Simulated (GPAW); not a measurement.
Computed results, one entry a study.

**Screening of a field by Zr2COS MXene monolayer**

The cell holds 5 atoms: 1 S, 2 Zr, 1 C and 1 O. Its edges and angles: a = 3.367 Å, b = 3.367 Å, c = 21.229 Å, α = 90.0°, β = 90.0°, γ = 120.0°. Vacuum lies along c.

```yaml
method: GPAW, PAW setups; slab in vacuum (and 2 further levels or steps)
program: GPAW 26.7.0
settings_of_one_run: mode pw, cutoff 500 eV, PBE, k mesh (12, 12), fermi-dirac smearing, smearing width 0.05 eV, nbands 160, dipole on, probe 5.8 Å, vac 8 Å
cost: 9 runs, 29 min in all on 1 thread of INTEL XEON PLATINUM 8581C at 2.10GHz (Emerald Rapids), shared host (the runs of this entry)
notes: The relaxation of atoms and cell ran in a fully periodic cell without the dipole layer, so the atoms of this polar layer felt a small spurious field. The layer’s cell and atoms come from the relaxation; spin-orbit coupling and temperature are left out.
work_function_upper_and_lower_face: 4.616 and 6.147 eV
dipole_along_the_normal: 0.0824 e Å
induced_dipole_per_field: 0.361 e Å per V/Å
out_of_plane_polarisability_per_area_alpha_eps_0_a: 6.66 Å
```

The field induces 0.361 e Å per V/Å, a polarisable thickness α/(ε0 A) of 6.66 Å beside 5.23 Å between the outermost nuclei. A perfect conductor would give the distance between its two image planes; a dielectric of thickness t gives t(1 - 1/ε). The two faces differ by 1.5 eV, the step that the slab's dipole makes (e p/(ε0 A) gives 1.5 eV), so the dipole layer is needed.

[Logs are printed without paths, hosts, clocks, repeated set-up lines and the standing remarks that a program may print on its own settings, such as how far it seeks lower states.]

[Hosts, paths, dates, database ids (printed as entryN), source tags and the programs' standing remarks are cut or masked in the printed files.]
